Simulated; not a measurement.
# Gap series from Pd(100) / 4.75 Å vacuum / Pd(100)

The current across several gaps between the same faces, first Pd(100) / 4.75 Å vacuum / Pd(100).

Method: plane-wave DFT, PBE, PAW files; density and current solved under bias between two reservoirs (Landauer), atoms on ideal sites; PAW set soft_1.

## Step 1: Set-up

The cell holds 26 atoms: 26 Pd. Its edges and angles: a = 2.751 Å, b = 2.751 Å, c = 65.428 Å, α = 90.0°, β = 90.0°, γ = 90.0°. It derives from Pd. Regions: left lead, 13 atoms (13 Pd); right lead, 13 atoms (13 Pd). Vacuum lies along c.

## Step 2: The sweep at 4.75 Å

The density is solved on a 7×7 mesh with one point along the slab's normal, since vacuum closes the cell; the transmission takes a finer 16×16 mesh, because tunnelling weighs small parts of the zone. The current is taken at 300 K, and the energy step of 0.036 eV resolves that Fermi function; the density is filled with the wider smearing of 0.1 eV, which the coarser mesh needs. The outer part of each lead acts as a reservoir.

input.yaml reads:

```yaml
crystal:
  lattice:
    - [2.7505039575, 0.0, 0.0]
    - [0.0, 2.7505039575, 0.0]
    - [0.0, 0.0, 65.4276]
  atoms:
    - { symbol: Pd, position: [0.0, 0.0, 0.106988488] }
    - { symbol: Pd, position: [0.5, 0.5, 0.1367144752] }
    - { symbol: Pd, position: [0.0, 0.0, 0.1664404624] }
    - { symbol: Pd, position: [0.5, 0.5, 0.1961664496] }
    - { symbol: Pd, position: [0.0, 0.0, 0.2258924368] }
    - { symbol: Pd, position: [0.5, 0.5, 0.255618424] }
    - { symbol: Pd, position: [0.0, 0.0, 0.2853444112] }
    - { symbol: Pd, position: [0.5, 0.5, 0.3150703984] }
    - { symbol: Pd, position: [0.0, 0.0, 0.3447963856] }
    - { symbol: Pd, position: [0.5, 0.5, 0.3745223728] }
    - { symbol: Pd, position: [0.0, 0.0, 0.40424836] }
    - { symbol: Pd, position: [0.5, 0.5, 0.4339743472] }
    - { symbol: Pd, position: [0.0, 0.0, 0.4637003344] }
    - { symbol: Pd, position: [0.0, 0.0, 0.5362996656] }
    - { symbol: Pd, position: [0.5, 0.5, 0.5660256528] }
    - { symbol: Pd, position: [0.0, 0.0, 0.59575164] }
    - { symbol: Pd, position: [0.5, 0.5, 0.6254776272] }
    - { symbol: Pd, position: [0.0, 0.0, 0.6552036144] }
    - { symbol: Pd, position: [0.5, 0.5, 0.6849296016] }
    - { symbol: Pd, position: [0.0, 0.0, 0.7146555888] }
    - { symbol: Pd, position: [0.5, 0.5, 0.744381576] }
    - { symbol: Pd, position: [0.0, 0.0, 0.7741075632] }
    - { symbol: Pd, position: [0.5, 0.5, 0.8038335504] }
    - { symbol: Pd, position: [0.0, 0.0, 0.8335595376] }
    - { symbol: Pd, position: [0.5, 0.5, 0.8632855248] }
    - { symbol: Pd, position: [0.0, 0.0, 0.893011512] }
kpoints:
  mp_grid: { grid: [7, 7, 1] }
hamiltonian:
  xc: pbe
  pseudopotentials: { kind: paw, paw: { folder: soft_1 } }
scf:
  occupations: { method: fermi_dirac, width: 0.1 }
  max_iter: 80
output:
  current_voltage:
    leads: [[5, 7], [18, 20]]
    bias: [0.6]
    kmesh: [16, 16]
    de: 0.036
    electrode_ends: [12, 13]
  write_potential: true
  write_density: true
  volumetric_format: npy
  elf: true
```

Command:

```console
$ dft run input.yaml --threads 4 --pin off --max-ram 15360MiB --backend cpu --events-out ev --progress --plain --runs-dir out
```

Numbers of over 12 decimals in the logs are rounded to 6 here.

Output:

```text
Engine: dft, x86_64-unknown-linux-gnu
Pseudopotentials: kind: paw
Pseudopotential: Pd, paw, valence charge 18, recommended cutoff 420 eV (normal), soft_1/Pd.paw
Functional definition: PBE
  parameter kappa = 0.804
  parameter beta = 0.066725
  exchange = pbe_x(kappa = kappa, mu = beta*pi^2/3)
  correlation = pbe_c(beta = beta)
Crystal: 26 atoms, lattice volume = 494.978 Å³
Basis set: ecut = 420 eV, 9879 PW (Γ)
Bands: 281, of which v1, the nominal top of the filled ones, is band 234 counted from 1 (233 counted from 0)
Symmetry: 16 space group operations
Space group: P4/mmm (ITA 123), of the structure as read, at distance tolerance 7.9e-5 Å
k-points: 10 of 49
Non-local potential: Pd, projectors of the file, l = 0: 2, l = 1: 2, l = 2: 2, l = 3: 1
PAW form: soft (Blöchl's): semilocal exchange-correlation on the pseudo side does not see the compensation charge
PAW one-centre angular grid: Pd, 590 points (default); XC on 64 Gauss nodes
Initial density: superposition of atomic densities (neutral atoms: chi_scale 0, normalization atom)
Initial wavefunctions: pseudopotential atomic-orbital guess
Functional: x = pbe(κ = 0.804, μ = 0.219515), c = pbe(β = 0.066725)
SCF iter   1: F=—  HF=-181317.517782 eV  |F-HF|=—  |Δ(HF+E_count)|=         —  Δρ=1.38e-1  dr2=1.58e2  ethr=3.10e-3  ⟨swp⟩=5.3  Hψ=10855  notcnv=0  defer=139
preconditioner: auto → LDOS  [metal: Δε(μ)=0.007 eV  Ē_g=7.590 eV  σ=0.100 eV  W_gap=0.02  n_scr=180 (ndim 8)  ℏωp=26.9 eV  f_vac=0.212  D(μ)=51.07/eV (n_scr^D=632)  β→1.0]
SCF iter   2: F=—  HF=-181335.342827 eV  |F-HF|=—  |Δ(HF+E_count)|=    1.78e1  Δρ=1.85e-1  dr2=1.55e2  ethr=3.10e-3  ⟨swp⟩=3.3  Hψ=7357  notcnv=0  defer=214
SCF iter   3: F=—  HF=-181294.533934 eV  |F-HF|=—  |Δ(HF+E_count)|=    4.08e1  Δρ=3.21e-2  dr2=6.78e0  ethr=3.10e-3  ⟨swp⟩=2.2  Hψ=5836  notcnv=0  defer=284
SCF iter   4: F=—  HF=-181293.605119 eV  |F-HF|=—  |Δ(HF+E_count)|=   9.29e-1  Δρ=6.09e-3  dr2=8.16e-1  ethr=1.45e-3  ⟨swp⟩=2.5  Hψ=4217  notcnv=0  defer=276
SCF iter   5: F=—  HF=-181293.503690 eV  |F-HF|=—  |Δ(HF+E_count)|=   1.01e-1  Δρ=2.07e-3  dr2=7.68e-2  ethr=1.74e-4  ⟨swp⟩=2.1  Hψ=3904  notcnv=0  defer=276
SCF iter   6: F=—  HF=-181293.504200 eV  |F-HF|=—  |Δ(HF+E_count)|=   5.10e-4  Δρ=1.10e-3  dr2=2.85e-2  ethr=1.64e-5  ⟨swp⟩=2.0  Hψ=3824  notcnv=0  defer=276
SCF iter   7: F=—  HF=-181293.502486 eV  |F-HF|=—  |Δ(HF+E_count)|=   1.71e-3  Δρ=4.81e-4  dr2=8.31e-3  ethr=6.10e-6  ⟨swp⟩=2.1  Hψ=3301  notcnv=0  defer=276
SCF iter   8: F=—  HF=-181293.502252 eV  |F-HF|=—  |Δ(HF+E_count)|=   2.34e-4  Δρ=2.66e-4  dr2=8.38e-4  ethr=1.78e-6  ⟨swp⟩=1.2  Hψ=2789  notcnv=0  defer=276
SCF iter   9: F=—  HF=-181293.502329 eV  |F-HF|=—  |Δ(HF+E_count)|=   7.74e-5  Δρ=8.75e-5  dr2=2.85e-4  ethr=1.79e-7  ⟨swp⟩=2.1  Hψ=3664  notcnv=0  defer=276
SCF iter  10: F=—  HF=-181293.502314 eV  |F-HF|=—  |Δ(HF+E_count)|=   1.59e-5  Δρ=3.53e-5  dr2=2.88e-5  ethr=6.09e-8  ⟨swp⟩=1.2  Hψ=2638  notcnv=0  defer=276
SCF iter  11: F=—  HF=-181293.501818 eV  |F-HF|=—  |Δ(HF+E_count)|=   4.96e-4  Δρ=1.80e-5  dr2=3.74e-6  ethr=6.16e-9  ⟨swp⟩=2.1  Hψ=3903  notcnv=0  defer=276
SCF iter  12: F=—  HF=-181293.501817 eV  |F-HF|=—  |Δ(HF+E_count)|=   1.63e-7  Δρ=7.27e-6  dr2=1.24e-6  ethr=7.98e-10  ⟨swp⟩=2.1  Hψ=3669  notcnv=0  defer=276
SCF iter  13: F=—  HF=-181293.501817 eV  |F-HF|=—  |Δ(HF+E_count)|=   3.94e-8  Δρ=3.49e-6  dr2=1.82e-7  ethr=2.66e-10  ⟨swp⟩=1.3  Hψ=2830  notcnv=0  defer=276
SCF iter  14: F=-181293.501817 eV  HF=-181293.501817 eV  |F-HF|=4.59e-8  |Δ(HF+E_count)|=   9.31e-9  Δρ=1.96e-6  dr2=4.88e-8  ethr=2.14e-11  ⟨swp⟩=12.5  Hψ=10615  notcnv=0
SCF 1 converged in 14 iterations: F = -181293.501817 eV  dr2 = 4.88e-8
  greatest PAW one-centre occupation: 0.999 electrons in one spin orbital (limit 2), on the Pd atom at site 25 (counted from 0), in its partial waves of l = 0
bias +0 V, iteration  1: dr2 3.14e-1 eV, mean Fermi level 14.1070 eV
bias +0 V, iteration  2: dr2 1.12e-2 eV, mean Fermi level 14.1048 eV
bias +0 V, iteration  3: dr2 6.16e-3 eV, mean Fermi level 14.1074 eV
bias +0 V, iteration  4: dr2 7.44e-4 eV, mean Fermi level 14.1062 eV
bias +0 V, iteration  5: dr2 2.06e-4 eV, mean Fermi level 14.1068 eV
bias +0 V, iteration  6: dr2 1.59e-5 eV, mean Fermi level 14.1068 eV
bias +0 V, iteration  7: dr2 4.05e-6 eV, mean Fermi level 14.1067 eV
bias +0 V, iteration  8: dr2 1.03e-6 eV, mean Fermi level 14.1067 eV
bias +0 V, iteration  9: dr2 1.25e-7 eV, mean Fermi level 14.1067 eV
bias +0 V, iteration 10: dr2 2.01e-8 eV, mean Fermi level 14.1067 eV
bias +0.6 V, iteration  1: dr2 2.92e3 eV, mean Fermi level 14.2128 eV
bias +0.6 V, iteration  2: dr2 1.17e3 eV, mean Fermi level 14.1150 eV
bias +0.6 V, iteration  3: dr2 1.34e1 eV, mean Fermi level 14.1170 eV
bias +0.6 V, iteration  4: dr2 1.66e1 eV, mean Fermi level 14.1083 eV
bias +0.6 V, iteration  5: dr2 2.16e0 eV, mean Fermi level 14.1062 eV
bias +0.6 V, iteration  6: dr2 7.44e-1 eV, mean Fermi level 14.1053 eV
bias +0.6 V, iteration  7: dr2 5.46e-1 eV, mean Fermi level 14.1055 eV
bias +0.6 V, iteration  8: dr2 1.66e-1 eV, mean Fermi level 14.1058 eV
bias +0.6 V, iteration  9: dr2 1.41e-3 eV, mean Fermi level 14.1063 eV
bias +0.6 V, iteration 10: dr2 1.95e-3 eV, mean Fermi level 14.1063 eV
bias +0.6 V, iteration 11: dr2 9.73e-4 eV, mean Fermi level 14.1065 eV
bias +0.6 V, iteration 12: dr2 9.45e-5 eV, mean Fermi level 14.1066 eV
bias +0.6 V, iteration 13: dr2 6.61e-5 eV, mean Fermi level 14.1064 eV
bias +0.6 V, iteration 14: dr2 2.45e-5 eV, mean Fermi level 14.1064 eV
bias +0.6 V, iteration 15: dr2 6.69e-6 eV, mean Fermi level 14.1064 eV
bias +0.6 V, iteration 16: dr2 1.38e-6 eV, mean Fermi level 14.1064 eV
bias +0.6 V, iteration 17: dr2 1.91e-7 eV, mean Fermi level 14.1064 eV
bias +0.6 V, iteration 18: dr2 9.57e-8 eV, mean Fermi level 14.1064 eV
transmission: 185 of 1845 steps passed
transmission: 369 of 1845 steps passed
[...]
transmission: 1845 of 1845 steps passed
WARN: The output density's exchange-correlation potential varies sharply where the density is thin. Do not read a vacuum level from v_tot or v_xc, or from such a field of the output density. On a cell that repeats whose density bears no net charge and no dipole along the vacuum's axis use v_es (v_loc + v_h of the components); under efield.dipole_correction with no amplitude use v_es + v_field, which holds any externa [...]
SCF converged after 14 iterations
Free energy (F): -181293.501817 eV
Harris-Foulkes:  -181293.501817 eV  (|F-HF|=4.59e-8)
Internal energy: -181291.836974 eV  (E = F + TS)
E sigma→0 (E₀):  -181292.669396 eV
Entropy (-TS):   -1.664844 eV (-64.032 meV/atom)
Fermi energy:    14.103001 eV
--- Per-component energies (eV) ---
  E_band       = -6199.646714
  E_kinetic    = 11670.647651
  E_local      = -849236.265914  (includes V_loc(G=0)·N_el)
  E_nonlocal   = 9640.640612
  E_hartree    = 418687.606813
  E_xc         = -3600.840392
  E_vxc        = -4553.608462  (∫ρ·V_xc dr)
  E_paw        = -99084.788290  (= ΣΔE_a)
  E_vpaw       = -11096.335351  (= ΣTr[D̂ρ^β])
  E_aug_tail   = 0.006263  (compensation charges beyond the density's cutoff)
  E_ewald      = 330631.156282
  E_smearing   = -1.664844  (= −TS)
  E_closure    = -0.000000  (closes the sum)
  Σ components = -181293.501817   (vs F -181293.501817, Δ=0.00e0)
--- Band table (eV; the first three rows and the last of 10) ---
  k-point 0: bands = [... 230 lower, 13.7605, 13.7605, 13.8778, 13.8778, 13.9667, 13.9667, 14.0167, 14.0167, ... 43 higher]
  k-point 1: bands = [... 230 lower, 13.5419, 13.5556, 13.7003, 13.7003, 13.7759, 13.7762, 13.8668, 13.8673, ... 43 higher]
  k-point 2: bands = [... 230 lower, 13.6920, 13.6924, 13.8370, 13.8371, 13.8886, 13.8889, 13.9678, 13.9679, ... 43 higher]
  k-point 9: bands = [... 230 lower, 14.4451, 14.4451, 14.4550, 14.4550, 16.5421, 16.5462, 17.0929, 17.1049, ... 43 higher]
--- Current–voltage curve ---
  leads      : [5, 7] from 7.00 to 30.34 and [18, 20] from 35.09 to 58.43 Å, reservoirs outside 21.85 and 43.58
  electrodes : end at 30.34 and 35.09 Å
  density    : 315 bands, filled at a thermal energy of 1.000e-1 eV; current at 300 K
  bias (V)   current (A)   every other point   every other energy   edges, levels   drop (V)   electrons moved   misfit (meV)   iterations
        +0      0.0000e0            0.0000e0             0.0000e0        0.0000e0     +0.000            0.00e0           39.2   10
      +0.6     4.4482e-6           4.2669e-6            4.4312e-6       2.4565e-8     +0.586           1.03e-2           40.8   18
  At 0 V the conductance is 7.4576e-6 S, 9.8577e13 S/m².
```

The job ended after 7.4 min (4 threads of Intel Xeon Platinum 8488C (Sapphire Rapids), shared host; peak memory 4.9 GiB).

Numbers from this step:

```yaml
free_energy: -181293.5018 eV
energy_at_zero_smearing: -181292.6694 eV
fermi_energy: 14.10 eV
conductance_at_0_v: 9.86e13 S/m²
conductance_at_0_v_per_cell: 0.09625 G₀
current_at_0p6_v: 4.45e-6 A
voltage_drop_at_0p6_v: 0.5855 V
cell_area: 7.565 Å²
i_v_at_the_lowest_positive_bias_per_cell: 0.09568 G₀
```

Cell area 7.565 Å². Table of current through one cell, I by bias:

```tsv
bias (V)	current through one cell, I (μA)
0.000	0
0.600	4.45
```

Curves for up to five of the biases; the window between the two Fermi levels is ±V/2. Table of transmission per spin, zone mean by energy, zero at the mean Fermi level; read off at these points:

```tsv
energy (eV)	0 V	0.6 V
-0.576	-	0.116
-0.504	-	0.105
-0.468	-	0.124
-0.396	-	0.134
-0.360	-	0.113
-0.288	0.141	0.105
-0.252	0.130	0.111
-0.180	0.130	0.0976
-0.144	0.108	0.100
-0.072	0.103	0.101
-0.036	0.107	0.0986
0.000	0.0916	0.0903
0.036	0.0912	0.0934
0.072	0.0900	0.0891
0.144	0.0844	0.0836
0.180	0.0889	0.0907
0.252	0.0880	0.0938
0.288	0.0880	0.0885
0.360	-	0.0892
0.396	-	0.0900
0.468	-	0.0914
0.504	-	0.0912
0.576	-	0.0925
```

The open channels of the leads at 0 V, zone mean by energy, zero at the Fermi level:

```tsv
energy (eV)	channels left	channels right
-0.288	2.36	2.36
-0.252	2.42	2.42
-0.216	2.27	2.27
-0.180	2.31	2.31
-0.144	2.27	2.27
-0.108	2.06	2.06
-0.072	1.95	1.95
-0.036	1.60	1.60
0.000	1.44	1.44
0.036	1.21	1.21
0.072	1.04	1.04
0.108	1.04	1.04
0.144	0.957	0.957
0.180	1.02	1.02
0.216	0.863	0.863
0.252	0.785	0.785
0.288	0.676	0.676
```

Table of Hartree potential energy less that at 0 V, planar mean, 0.6 V by z:

```tsv
z (Å)	Hartree potential energy less that at 0 V, planar mean, 0.6 V (eV)
0.0	0.00159
2.5	0.138
5.0	0.269
7.5	0.299
10.0	0.299
12.5	0.298
15.0	0.297
17.5	0.292
20.0	0.291
22.5	0.295
25.0	0.293
27.5	0.290
30.0	0.288
32.5	0.0581
35.0	-0.294
37.5	-0.293
40.0	-0.291
42.5	-0.294
45.0	-0.296
47.5	-0.293
50.0	-0.295
52.5	-0.298
55.0	-0.299
57.5	-0.300
60.0	-0.284
62.5	-0.159
65.0	-0.0218
```

Electrostatic potential energy in the ca plane at fractional y = 0.000, with atoms of Pd within 0.2 Å of it. With pseudopotentials it is smooth inside the atoms' cores, unlike the true potential.

Ten even steps from '0' (-48 eV) to '9' (19 eV), each cell a mean:
```
37999985100489999840016999997300279999999999
68999997423799999863247999998533589999999999
89999999777899999987789999999877899999999999
99999999999999999999999999999999999999999999
99999999888999999998889999999988999999999999
79999998645899999975468999998755699999999999
48999986201589999841026999997411379999999999
27999984000489999730005899996200169999999999
```
Columns run along c (16.0 Å, from fractional 0.72 to 0.97 of the cell; values clipped at the 3rd and 97th percentile), rows up along a (2.8 Å). Atoms in or near the plane, at fractional coordinates: Pd at (0.77, 0.00), Pd at (0.83, 0.00), Pd at (0.89, 0.00).

ELF in the ca plane at fractional y = 0.000, with atoms of Pd within 0.2 Å of it. It is the smooth field of the valence electrons, not physical close to the nuclei.

Ten even steps from '0' (0.00) to '9' (0.45), each cell a mean:
```
96433359857953333697688433347966984210000000
74433446888744334478986443345888953210000000
44444444566444444446654444444566543110000000
44444444444444444444444444444444432110000000
44444444454444444444544444444445432110000000
64444445788544444468875444444688743210000000
95433348878853334588787433346977973210000000
97433359746953333696579433348855984210000000
```
Columns run along c (16.0 Å, from fractional 0.72 to 0.97 of the cell), rows up along a (2.8 Å). Atoms in or near the plane, at fractional coordinates: Pd at (0.77, 0.00), Pd at (0.83, 0.00), Pd at (0.89, 0.00).

Valence density in the ca plane at fractional y = 0.000, with atoms of Pd within 0.2 Å of it. It is the smooth field of the valence electrons, not physical close to the nuclei.

Values in e/Å³, 5 rows by 16 columns, each cell a mean:
```
 2  0  1  9  1  0  2  8  1  0  3  8  0  0  0  0
 0  0  0  1  0  0  0  1  0  0  0  1  0  0  0  0
 0  0  0  0  0  0  0  0  0  0  0  0  0  0  0  0
 1  0  1  3  0  0  1  3  0  0  1  3  0  0  0  0
 2  0  2 12  1  0  2 11  1  0  3 11  0  0  0  0
```
Columns run along c (16.0 Å, from fractional 0.72 to 0.97 of the cell), rows up along a (2.8 Å). Atoms in or near the plane, at fractional coordinates: Pd at (0.77, 0.00), Pd at (0.83, 0.00), Pd at (0.89, 0.00).

I/V at 0.6 V is 0.09568 G0 per cell.

By hand: at 0.6 V the transmission averages 0.0957 per spin between −V/2 and V/2, so I ≈ G0 T V = 7.748×10⁻⁵ S × 0.0957 × 0.6 V = 4.5e-6 A, against 4.4e-6 A from the program's sum.

## Step 3: The sweep at 6.5 Å, gap 6.5 A, plane to plane

The gap changes to 6.5 Å.

The cell differs from the one that the last finished run ended in (c 65.428 → 67.178 Å).

input.yaml reads:

```yaml
crystal:
  lattice:
    - [2.7505039575, 0.0, 0.0]
    - [0.0, 2.7505039575, 0.0]
    - [0.0, 0.0, 67.1776]
  atoms:
    - { symbol: Pd, position: [0.0, 0.0, 0.1042014005] }
    - { symbol: Pd, position: [0.5, 0.5, 0.1331530153] }
    - { symbol: Pd, position: [0.0, 0.0, 0.1621046301] }
    - { symbol: Pd, position: [0.5, 0.5, 0.1910562449] }
    - { symbol: Pd, position: [0.0, 0.0, 0.2200078598] }
    - { symbol: Pd, position: [0.5, 0.5, 0.2489594746] }
    - { symbol: Pd, position: [0.0, 0.0, 0.2779110894] }
    - { symbol: Pd, position: [0.5, 0.5, 0.3068627042] }
    - { symbol: Pd, position: [0.0, 0.0, 0.3358143191] }
    - { symbol: Pd, position: [0.5, 0.5, 0.3647659339] }
    - { symbol: Pd, position: [0.0, 0.0, 0.3937175487] }
    - { symbol: Pd, position: [0.5, 0.5, 0.4226691635] }
    - { symbol: Pd, position: [0.0, 0.0, 0.4516207784] }
    - { symbol: Pd, position: [0.0, 0.0, 0.5483792216] }
    - { symbol: Pd, position: [0.5, 0.5, 0.5773308365] }
    - { symbol: Pd, position: [0.0, 0.0, 0.6062824513] }
    - { symbol: Pd, position: [0.5, 0.5, 0.6352340661] }
    - { symbol: Pd, position: [0.0, 0.0, 0.6641856809] }
    - { symbol: Pd, position: [0.5, 0.5, 0.6931372958] }
    - { symbol: Pd, position: [0.0, 0.0, 0.7220889106] }
    - { symbol: Pd, position: [0.5, 0.5, 0.7510405254] }
    - { symbol: Pd, position: [0.0, 0.0, 0.7799921402] }
    - { symbol: Pd, position: [0.5, 0.5, 0.8089437551] }
    - { symbol: Pd, position: [0.0, 0.0, 0.8378953699] }
    - { symbol: Pd, position: [0.5, 0.5, 0.8668469847] }
    - { symbol: Pd, position: [0.0, 0.0, 0.8957985995] }
kpoints:
  mp_grid: { grid: [7, 7, 1] }
hamiltonian:
  xc: pbe
  pseudopotentials: { kind: paw, paw: { folder: soft_1 } }
scf:
  occupations: { method: fermi_dirac, width: 0.1 }
  max_iter: 80
output:
  current_voltage:
    leads: [[5, 7], [18, 20]]
    bias: [0.6]
    kmesh: [16, 16]
    de: 0.036
    electrode_ends: [12, 13]
  write_potential: true
  write_density: true
  volumetric_format: npy
```

Output:

```text
[...]
Crystal: 26 atoms, lattice volume = 508.217 Å³
Basis set: ecut = 420 eV, 10141 PW (Γ)
Bands: 281, of which v1, the nominal top of the filled ones, is band 234 counted from 1 (233 counted from 0)
Symmetry: 16 space group operations
[...]
k-points: 10 of 49
[...]
k-point 2: bands = [... 230 lower, 13.1968, 13.1968, 13.3414, 13.3414, 13.3933, 13.3933, 13.4723, 13.4723, ... 43 higher]
  k-point 9: bands = [... 230 lower, 13.9501, 13.9501, 13.9599, 13.9599, 16.0482, 16.0485, 16.6025, 16.6035, ... 43 higher]
--- Current–voltage curve ---
[...]
electrodes : end at 30.34 and 36.84 Å
  density    : 315 bands, filled at a thermal energy of 1.000e-1 eV; current at 300 K
[...]
At 0 V the conductance is 2.4220e-7 S, 3.2015e12 S/m².
[key lines of the parts left out:]
SCF converged after 14 iterations
Free energy (F): -181293.469722 eV
Fermi energy:    13.607269 eV
```

Run time: 7.8 min. Hardware: 4 threads; peak memory 4.4 GiB.

Numbers from this step:

| Quantity | Value |
| --- | --- |
| free energy | -181293.4697 eV |
| energy at zero smearing | -181292.6372 eV |
| Fermi energy | 13.61 eV |
| conductance at 0 V | 3.20e12 S/m² |
| conductance at 0 V per cell | 0.003126 G₀ |
| current at 0.6 V | 1.48e-7 A |
| voltage drop at 0.6 V | 0.5994 V |
| I/V at the lowest positive bias, per cell | 0.003184 G₀ |

[end of part 1 of 2]

[Logs are printed without paths, hosts, clocks, repeated set-up lines and the standing remarks that a program may print on its own settings, such as how far it seeks lower states.]

[Hosts, paths, dates, database ids (printed as entryN), source tags and the programs' standing remarks are cut or masked in the printed files.]
